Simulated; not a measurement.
## Fluorite-type CaF2, an end member of the CaF2–CdF2 series (96 atoms): geometry optimisation

Aim: bring fluorite-type CaF2, an end member of the CaF2–CdF2 series (96 atoms) to a nearby minimum of the energy and see what moves.

Main program and level: unnamed code; Kohn-Sham DFT, PBE, PAW (set soft_2), plane waves.

## 1. Starting point

The cell holds 96 atoms: 32 Ca and 64 F. Its edges and angles: a = 10.926 Å, b = 10.926 Å, c = 10.926 Å, α = 90.0°, β = 90.0°, γ = 90.0°. It derives from CaF2 (fluorite-type), repeated 2×2×2. Fluorite-type CaF2, 2 x 2 x 2 conventional cells, 0 of 32 Ca sites given to Cd at random (x = 0.000), lattice by Vegard's rule (a = 5.463 Å); every coordinate displaced by a Gaussian of 0.09 Å.

Limits known from the start: The Brillouin zone is sampled at Γ only, in a cell whose shortest periodic width is 11 Å.

## 2. Single point at the start

A single point comes first, to see the forces before anything moves.

Input file input.yaml:

```yaml
crystal:
  lattice:
    - [10.926, 0.0, 0.0]
    - [0.0, 10.926, 0.0]
    - [0.0, 0.0, 10.926]
  atoms:
    - { symbol: Ca, position: [0.99784, 0.9958, 0.99436] }
    - { symbol: F, position: [0.12149, 0.12206, 0.12149] }
    - { symbol: F, position: [0.36892, 0.37627, 0.37206] }
    - { symbol: Ca, position: [0.99109, 0.24037, 0.23881] }
    - { symbol: F, position: [0.14013, 0.37773, 0.38027] }
    - { symbol: F, position: [0.36478, 0.1243, 0.14662] }
    - { symbol: Ca, position: [0.25046, 0.00269, 0.24397] }
    - { symbol: F, position: [0.39035, 0.1281, 0.36252] }
    - { symbol: F, position: [0.12034, 0.38615, 0.12989] }
    - { symbol: Ca, position: [0.25597, 0.24727, 0.98747] }
    - { symbol: F, position: [0.3677, 0.36035, 0.1277] }
    - { symbol: F, position: [0.11486, 0.11494, 0.3795] }
    - { symbol: Ca, position: [0.00576, 0.01052, 0.50083] }
    - { symbol: F, position: [0.13183, 0.12789, 0.62748] }
    - { symbol: F, position: [0.36189, 0.36524, 0.88156] }
    - { symbol: Ca, position: [0.00686, 0.24085, 0.76355] }
    - { symbol: F, position: [0.11578, 0.36653, 0.87479] }
    - { symbol: F, position: [0.37138, 0.11479, 0.62486] }
    - { symbol: Ca, position: [0.2495, 0.01199, 0.75573] }
    - { symbol: F, position: [0.37974, 0.11988, 0.8797] }
    - { symbol: F, position: [0.13226, 0.37534, 0.62428] }
    - { symbol: Ca, position: [0.2437, 0.25464, 0.50401] }
    - { symbol: F, position: [0.36793, 0.37832, 0.62572] }
    - { symbol: F, position: [0.12784, 0.11576, 0.88737] }
    - { symbol: Ca, position: [0.99983, 0.50107, 0.99978] }
    - { symbol: F, position: [0.13423, 0.62655, 0.12433] }
    - { symbol: F, position: [0.36604, 0.87568, 0.38022] }
    - { symbol: Ca, position: [0.00968, 0.74154, 0.26105] }
    - { symbol: F, position: [0.12277, 0.87318, 0.35776] }
    - { symbol: F, position: [0.36551, 0.61172, 0.12315] }
    - { symbol: Ca, position: [0.24471, 0.50499, 0.24595] }
    - { symbol: F, position: [0.36756, 0.62877, 0.37719] }
    - { symbol: F, position: [0.12423, 0.88926, 0.11382] }
    - { symbol: Ca, position: [0.25767, 0.75694, 0.99985] }
    - { symbol: F, position: [0.36847, 0.86659, 0.11475] }
    - { symbol: F, position: [0.11492, 0.64782, 0.36898] }
    - { symbol: Ca, position: [0.00282, 0.49257, 0.4913] }
    - { symbol: F, position: [0.13205, 0.62357, 0.61967] }
    - { symbol: F, position: [0.37562, 0.8596, 0.88014] }
    - { symbol: Ca, position: [0.99788, 0.74325, 0.75951] }
    - { symbol: F, position: [0.13078, 0.87736, 0.86099] }
    - { symbol: F, position: [0.38576, 0.63714, 0.61784] }
    - { symbol: Ca, position: [0.24977, 0.50074, 0.742] }
    - { symbol: F, position: [0.37553, 0.63606, 0.87021] }
    - { symbol: F, position: [0.13785, 0.88334, 0.62396] }
    - { symbol: Ca, position: [0.25375, 0.7557, 0.49464] }
    - { symbol: F, position: [0.3723, 0.88183, 0.63617] }
    - { symbol: F, position: [0.11473, 0.6131, 0.87494] }
    - { symbol: Ca, position: [0.49672, 0.00656, 0.99869] }
    - { symbol: F, position: [0.62039, 0.12588, 0.12757] }
    - { symbol: F, position: [0.87143, 0.39776, 0.36872] }
    - { symbol: Ca, position: [0.49964, 0.24063, 0.25278] }
    - { symbol: F, position: [0.62091, 0.36887, 0.37544] }
    - { symbol: F, position: [0.87635, 0.12553, 0.13093] }
    - { symbol: Ca, position: [0.74391, 0.99809, 0.24215] }
    - { symbol: F, position: [0.86032, 0.12216, 0.37714] }
    - { symbol: F, position: [0.63176, 0.37305, 0.12572] }
    - { symbol: Ca, position: [0.74971, 0.2366, 0.99846] }
    - { symbol: F, position: [0.87485, 0.36184, 0.1167] }
    - { symbol: F, position: [0.61243, 0.12314, 0.36816] }
    - { symbol: Ca, position: [0.49619, 0.99812, 0.50348] }
    - { symbol: F, position: [0.61604, 0.1035, 0.63732] }
    - { symbol: F, position: [0.87809, 0.36124, 0.89006] }
    - { symbol: Ca, position: [0.5077, 0.23961, 0.73423] }
    - { symbol: F, position: [0.63754, 0.36724, 0.87616] }
    - { symbol: F, position: [0.87734, 0.12511, 0.62402] }
    - { symbol: Ca, position: [0.74703, 0.99732, 0.74835] }
    - { symbol: F, position: [0.87416, 0.13198, 0.87111] }
    - { symbol: F, position: [0.61051, 0.36498, 0.63053] }
    - { symbol: Ca, position: [0.74848, 0.26018, 0.48455] }
    - { symbol: F, position: [0.88708, 0.35935, 0.62495] }
    - { symbol: F, position: [0.62557, 0.12226, 0.86561] }
    - { symbol: Ca, position: [0.50322, 0.50059, 0.99209] }
    - { symbol: F, position: [0.62596, 0.60884, 0.14376] }
    - { symbol: F, position: [0.86594, 0.86143, 0.37674] }
    - { symbol: Ca, position: [0.50157, 0.74964, 0.24241] }
    - { symbol: F, position: [0.64155, 0.88358, 0.38451] }
    - { symbol: F, position: [0.86695, 0.62234, 0.13261] }
    [... 12 atom lines left out ...]
    - { symbol: Ca, position: [0.7594, 0.50497, 0.75303] }
    - { symbol: F, position: [0.86936, 0.62682, 0.88031] }
    - { symbol: F, position: [0.62566, 0.88553, 0.61254] }
    - { symbol: Ca, position: [0.75454, 0.75079, 0.49067] }
    - { symbol: F, position: [0.87039, 0.87526, 0.6224] }
    - { symbol: F, position: [0.62958, 0.61927, 0.87473] }
kpoints:
  mp_grid: { grid: [1, 1, 1] }
hamiltonian:
  xc: pbe
scf:
  occupations: { method: gaussian, width: 0.05 }
output:
  forces: true
```

Run with:

```sh
> dft run input.yaml --threads 4 --pin off --max-ram 8192MiB --backend cpu --events-out ev --progress --plain --runs-dir out
```

Numbers of over 12 decimals in the logs are rounded to 6 here.

The program printed:

```text
Engine: dft, x86_64-unknown-linux-gnu
Pseudopotentials: kind: paw
Pseudopotential: Ca, paw, valence charge 10, recommended cutoff 420 eV (normal), Ca.paw
Pseudopotential: F, paw, valence charge 7, recommended cutoff 420 eV (normal), F.paw
[... 5 lines on functional and potentials left out ...]
Crystal: 96 atoms, lattice volume = 1304.318 Å³
Basis set: ecut = 420 eV, 25533 PW (Γ), exchange–correlation on 150×150×150 points (8 copies of the dense FFT grid, shifted against one another)
Bands: 480, of which v1, the nominal top of the filled ones, is band 384 counted from 1 (383 counted from 0)
Symmetry: 1 space group operations
Space group: P1 (ITA 1), of the structure as read, at distance tolerance 1.1e-4 Å
k-points: 1
[... 5 lines on functional and potentials left out ...]
Initial density: superposition of atomic densities (neutral atoms: chi_scale 0, normalization atom), corrected by the library's trained network
Initial wavefunctions: pseudopotential atomic-orbital guess
Functional: x = pbe(κ = 0.804, μ = 0.219515), c = pbe(β = 0.066725)
SCF iter   1: F=—  HF=-110066.086947 eV  |F-HF|=—  |Δ(HF+E_count)|=         —  Δρ=9.75e-4  dr2=1.13e-2  ethr=1.77e-3  ⟨swp⟩=9.0  Hψ=2227  notcnv=0  defer=60
preconditioner: auto → Resta (q_TF=auto, 2.498 Å⁻¹)  ε∞=3.3  [insulator: Δε(μ)=6.279 eV  Ē_g=18.048 eV  σ=0.050 eV  W_gap=1.00  n_scr=340 (ndim 8)  ℏωp=27.3 eV  f_vac=0.118  D(μ)=0.00/eV (n_scr^D=0)  ε∞_Penn≈3.3]
SCF iter   2: F=—  HF=-110066.104910 eV  |F-HF|=—  |Δ(HF+E_count)|=   1.80e-2  Δρ=5.61e-4  dr2=3.85e-3  ethr=1.47e-6  ⟨swp⟩=2.0  Hψ=936  notcnv=0  defer=62
SCF iter   3: F=—  HF=-110066.106350 eV  |F-HF|=—  |Δ(HF+E_count)|=   1.44e-3  Δρ=2.22e-4  dr2=1.20e-3  ethr=5.01e-7  ⟨swp⟩=2.0  Hψ=714  notcnv=0  defer=27
automatic band count: iteration 3 solves 445 bands in place of 480: the levels show a gap, and the empty bands left out lie too high to hold charge; the band table lists the bands solved (type scf.n_extra_bands for more)
SCF iter   4: F=—  HF=-110066.107236 eV  |F-HF|=—  |Δ(HF+E_count)|=   8.86e-4  Δρ=9.32e-5  dr2=2.01e-4  ethr=1.56e-7  ⟨swp⟩=2.0  Hψ=583  notcnv=0  defer=27
SCF iter   5: F=—  HF=-110066.107287 eV  |F-HF|=—  |Δ(HF+E_count)|=   5.07e-5  Δρ=5.00e-5  dr2=2.92e-5  ethr=2.61e-8  ⟨swp⟩=2.0  Hψ=680  notcnv=0  defer=27
SCF iter   6: F=—  HF=-110066.103637 eV  |F-HF|=—  |Δ(HF+E_count)|=   3.65e-3  Δρ=1.97e-5  dr2=3.89e-6  ethr=3.80e-9  ⟨swp⟩=2.0  Hψ=743  notcnv=0  defer=27
SCF iter   7: F=—  HF=-110066.103640 eV  |F-HF|=—  |Δ(HF+E_count)|=   2.85e-6  Δρ=1.14e-5  dr2=1.00e-6  ethr=5.06e-10  ⟨swp⟩=2.0  Hψ=743  notcnv=0  defer=27
SCF iter   8: F=—  HF=-110066.103640 eV  |F-HF|=—  |Δ(HF+E_count)|=   1.14e-7  Δρ=3.90e-6  dr2=1.29e-7  ethr=1.31e-10  ⟨swp⟩=2.0  Hψ=743  notcnv=0  defer=27
SCF iter   9: F=-110066.103640 eV  HF=-110066.103640 eV  |F-HF|=1.19e-8  |Δ(HF+E_count)|=   1.28e-8  Δρ=8.40e-7  dr2=8.62e-9  ethr=1.30e-11  ⟨swp⟩=3.0  Hψ=1181  notcnv=0
SCF 1 converged in 9 iterations: F = -110066.103640 eV  dr2 = 8.62e-9
  greatest PAW one-centre occupation: 0.996 electrons in one spin orbital (limit 2), on the Ca atom at site 93 (counted from 0), in its partial waves of l = 0
SCF converged after 9 iterations
Free energy (F): -110066.103640 eV
Harris-Foulkes:  -110066.103640 eV  (|F-HF|=1.19e-8)
Internal energy: -110066.103640 eV  (E = F + TS)
E sigma→0 (E₀):  -110066.103640 eV
Fermi energy:    7.229924 eV
--- Per-component energies (eV) ---
  E_band       = -5960.668258
  E_kinetic    = 22237.895050
  E_local      = -58019.433914  (includes V_loc(G=0)·N_el)
  E_nonlocal   = 6730.273883
  E_hartree    = 20759.410042
  E_xc         = -9575.353168
  E_vxc        = -12123.731351  (∫ρ·V_xc dr)
  E_paw        = -40311.180942  (= ΣΔE_a)
  E_vpaw       = -6304.631179  (= ΣTr[D̂ρ^β])
  E_aug_tail   = 0.132457  (compensation charges beyond the density's cutoff)
  E_ewald      = -51887.847048
  E_smearing   = -0.000000  (= −TS)
  E_closure    = -0.000000  (closes the sum)
  Σ components = -110066.103640   (vs F -110066.103640, Δ=0.00e0)
--- Forces (eV/Å), atoms counted from 1 ---
  atom   1  Ca     0.15026775    -0.17315409     0.51325387
  atom   2  F     -0.05781758     0.56777761     0.21763352
  atom   3  F      0.55139875    -0.00339611     0.53304805
  atom   4  Ca     0.84966919     0.78541832     0.40747675
  atom   5  F     -1.06092226     0.01540268    -0.18994467
  atom   6  F      0.67398583    -0.14011173    -2.06007888
  atom   7  Ca    -0.81870338    -0.50640293     0.67505541
  atom   8  F     -1.56698554    -0.74574489     1.72274956
  atom   9  F     -0.20294323    -0.51790002    -0.15607107
  atom  10  Ca    -0.96918919    -0.00624274     2.01682621
  atom  11  F      0.34729645     0.43042762    -0.38567161
  atom  12  F      0.69945573     1.01582752    -0.59214659
  atom  13  Ca    -1.00090731    -1.46750215     0.45066116
  atom  14  F     -0.29195136     0.22432780     0.29692113
[...]
atom  95  F      0.48570177    -0.03633424     0.64794988
  atom  96  F     -0.36643734     0.24780139     0.02100872
  max |Σ_I F_I| component: 3.78e-5 eV/Å
```

The job ended after 17 s (4 threads of Intel Xeon Platinum 8259CL at 2.50GHz (Skylake/Cascade Lake), shared host; peak memory 1.9 GiB; 52 s of CPU time).

The column dr2 measures how far the density is from self-consistency, as an energy; F and HF (Harris–Foulkes) agree once it is small.

The run gave:

```yaml
free_energy: -110066.1036 eV
free_energy_per_atom: -1146.5219 eV/atom
scf_cycles: 9
r_m_s_force_component: 0.7614 eV/Å
longest_force: 3.938 eV/Å
fermi_energy: 7.23 eV
```

The r.m.s. force component of 0.76 eV/Å sets the starting point.

Length of the force by element:

```csv
element,coordination,atoms,mean length of the force (eV/Å),spread,least,most
Ca,all,32,1.36,0.638,0.562,3.94
F,all,64,1.04,0.622,0.143,3.68
```

## 3. Relaxation

With the cell held, the atoms are moved downhill towards a nearby minimum.

input.yaml, as its differences from that of step 2:

```diff
@@ -15 +15,4 @@
   forces: true
+relax:
+  f_tol: 0.05
+  max_steps: 120
```

The program printed:

```text
[...]
Crystal: 96 atoms, lattice volume = 1304.318 Å³
Basis set: ecut = 420 eV, 25533 PW (Γ), exchange–correlation on 150×150×150 points (8 copies of the dense FFT grid, shifted against one another)
Bands: 480, of which v1, the nominal top of the filled ones, is band 384 counted from 1 (383 counted from 0)
Symmetry: 1 space group operations
[...]
k-points: 1
[...]
SCF iter   1: F=—  HF=-110066.086947 eV  |F-HF|=—  |Δ(HF+E_count)|=         —  Δρ=9.75e-4  dr2=1.13e-2  ethr=1.77e-3  ⟨swp⟩=9.0  Hψ=2227  notcnv=0  defer=60
[...]
SCF iter   6: F=-110066.103639 eV  HF=-110066.103639 eV  |F-HF|=4.00e-7  |Δ(HF+E_count)|=   4.65e-6  Δρ=1.64e-5  dr2=3.30e-6  ethr=3.78e-9  ⟨swp⟩=1.0  Hψ=1225  notcnv=0
SCF 1 converged in 6 iterations: F = -110066.103639 eV  dr2 = 3.30e-6
[...]
relax step   1: F+E_penalty+E_count = -110066.10363876 eV  Δ(F+E_penalty+E_count) = +0.000e0 eV  max|allowed force component| = 2.657e0 eV/Å  Δτ_max = 0.0000 Å  (6 SCF iters, dr2 threshold 6.25e-5 eV, accepted)
[...]
relax step   2: F+E_penalty+E_count = -110071.97019248 eV  Δ(F+E_penalty+E_count) = -5.867e0 eV  max|allowed force component| = 1.356e0 eV/Å  Δτ_max = 0.1974 Å  (7 SCF iters, dr2 threshold 1.00e-4 eV, accepted)
[...]
relax step   3: F+E_penalty+E_count = -110073.61634708 eV  Δ(F+E_penalty+E_count) = -1.646e0 eV  max|allowed force component| = 1.469e-2 eV/Å  Δτ_max = 0.1659 Å  (7 SCF iters, dr2 threshold 1.00e-4 eV, accepted)
[...]
relax step   4: F+E_penalty+E_count = -110073.61635158 eV  Δ(F+E_penalty+E_count) = -4.494e-6 eV  max|allowed force component| = 1.468e-2 eV/Å  Δτ_max = 0.0000 Å  (4 SCF iters, accepted)
SCF converged after 4 iterations
Free energy (F): -110073.616352 eV
[...]
Internal energy: -110073.616352 eV  (E = F + TS)
E sigma→0 (E₀):  -110073.616352 eV
Fermi energy:    6.972276 eV
[...]
--- Forces (eV/Å), atoms counted from 1 ---
  atom   1  Ca    -0.00629913     0.00554904     0.00537057
  atom   2  F      0.00044385    -0.00341442     0.00115950
  atom   3  F     -0.00468833    -0.00408751    -0.00427285
  atom   4  Ca     0.00948050    -0.00183150     0.00641377
  atom   5  F     -0.00824236    -0.00827359    -0.00173230
  atom   6  F      0.00272046     0.00428587    -0.00724135
  atom   7  Ca     0.00174609     0.00056485    -0.00055168
  atom   8  F     -0.00233969    -0.00031498     0.00081413
  atom   9  F      0.00322605    -0.00502458    -0.00392581
  atom  10  Ca     0.00223462    -0.00285377     0.01158894
  atom  11  F     -0.00287684     0.00848038    -0.00057265
  atom  12  F      0.01036284     0.00121695    -0.00362190
  atom  13  Ca    -0.00070776    -0.00313620     0.00070701
  atom  14  F     -0.00171856    -0.00842536    -0.00093102
[...]
atom  95  F      0.00263052    -0.00202998    -0.00728802
  atom  96  F     -0.00293217     0.00219287    -0.00738810
  max |Σ_I F_I| component: 6.17e-5 eV/Å
--- Relaxed structure (4 steps of the walk, 4 accepted, 0 SCFs on fresh bases) ---
  F+E_penalty+E_count = -110073.61635158 eV   max|allowed force component| = 1.468e-2 eV/Å
  atoms:
    - { symbol: Ca, position: [0.999929, 0.998401, 0.999413] }
    - { symbol: F, position: [0.124530, 0.123971, 0.124582] }
    - { symbol: F, position: [0.374836, 0.374049, 0.374708] }
    - { symbol: Ca, position: [0.999343, 0.248905, 0.249395] }
[...]
- { symbol: F, position: [0.624849, 0.623469, 0.874973] }
```

Elapsed: 40 s, on 4 threads; peak memory 1.9 GiB.

The steps of the relaxation:

```csv
step,energy less that of the first step (eV),largest force component (eV/Å)
1,0.0000,2.6573
2,-5.8666,1.3560
3,-7.5127,0.0147
4,-7.5127,0.0147
```

The atoms that moved most (Å):

```csv
atom,dx,dy,dz,length
F87,-0.199,0.215,-0.070,0.301
F36,0.102,-0.257,0.056,0.282
F62,0.095,0.219,-0.138,0.276
F51,0.035,-0.257,0.064,0.267
F6,0.107,-0.011,-0.239,0.262
F74,-0.012,0.155,-0.206,0.258
F77,-0.182,-0.109,-0.106,0.237
Ca88,0.095,-0.195,-0.069,0.228
```

The relaxation changed the energy by -78.3 meV/atom, and atoms moved by 0.15 Å r.m.s., 0.30 Å at most.

## 4. Local order after relaxation

Bonds before and after, by the cutoffs listed below:

```csv
pair,bonds before,bonds after,mean before (Å),mean after (Å),spread before (Å),spread after (Å)
F-Ca,255,256,2.370,2.366,0.127,0.002
```

Density 3.18 g/cm³, 13.59 Å³ an atom.

Pair distribution functions g(r), in bins of 0.1 Å:

```csv
r (Å),total,F-F,F-Ca,Ca-Ca
2.25,0.00,0.00,0.00,0.00
2.35,10.20,0.00,23.00,0.00
2.45,0.00,0.00,0.00,0.00
2.55,0.00,0.00,0.00,0.00
2.65,0.00,0.00,0.00,0.00
2.75,5.82,13.10,0.00,0.00
2.85,0.00,0.00,0.00,0.00
2.95,0.00,0.00,0.00,0.00
3.05,0.00,0.00,0.00,0.00
3.15,0.00,0.00,0.00,0.00
3.25,0.00,0.00,0.00,0.00
3.35,0.00,0.00,0.00,0.00
3.45,0.00,0.00,0.00,0.00
3.55,0.00,0.00,0.00,0.00
3.65,0.00,0.00,0.00,0.00
3.75,0.00,0.00,0.00,0.00
3.85,8.64,13.00,0.00,25.90
3.95,0.00,0.00,0.00,0.00
4.05,0.00,0.00,0.00,0.00
4.15,0.00,0.00,0.00,0.00
4.25,0.00,0.00,0.00,0.00
4.35,0.00,0.00,0.00,0.00
4.45,0.00,0.00,0.00,0.00
4.55,8.45,0.00,19.00,0.00
4.65,0.00,0.00,0.00,0.00
4.75,2.58,5.81,0.00,0.00
4.85,0.00,0.00,0.00,0.00
4.95,0.00,0.00,0.00,0.00
5.05,0.00,0.00,0.00,0.00
5.15,0.00,0.00,0.00,0.00
5.25,0.00,0.00,0.00,0.00
5.35,0.00,0.00,0.00,0.00
5.45,2.16,3.25,0.00,6.49
5.55,0.00,0.00,0.00,0.00
5.65,0.00,0.00,0.00,0.00
5.75,0.00,0.00,0.00,0.00
5.85,0.00,0.00,0.00,0.00
5.95,4.86,0.00,10.90,0.00
6.05,0.12,0.26,0.00,0.00
6.15,4.50,10.10,0.00,0.00
6.25,0.00,0.00,0.00,0.00
6.35,0.00,0.00,0.00,0.00
6.45,0.00,0.00,0.00,0.00
6.55,0.00,0.00,0.00,0.00
```

Bonds by pair of elements; cutoffs follow the first minimum of g(r), held within bounds set by covalent radii, and pairs that aren't listed don't count as bonded:

```csv
pair A-B,cutoff (Å),bonds,mean length (Å),spread (Å),shortest (Å),B about A,A about B
F-Ca,2.77,256,2.37,0.002,2.35,4,8
```

How many atoms have how many bonded neighbours:

```csv
element,mean,4,8
Ca,8,0,32
F,4,64,0
```

Bond angles (no mean is given where the spread exceeds 20°):

```csv
angle,count,mean (°),spread (°)
F-Ca-F,896,-,-
Ca-F-Ca,384,110,0.1
```

First main peaks of g(r), for some of the pairs, lie near 2.73 Å (F-F), 2.38 Å (F-Ca) and 3.88 Å (Ca-Ca). Counting bonds as in the table, all Ca atoms have 8 and all F atoms have 4 bonded neighbours.

(Continued in part 2 of 2.)

[Logs are printed without paths, hosts, clocks, repeated set-up lines and the standing remarks that a program may print on its own settings, such as how far it seeks lower states.]

[Hosts, paths, dates, database ids (printed as entryN), source tags and the programs' standing remarks are cut or masked in the printed files.]
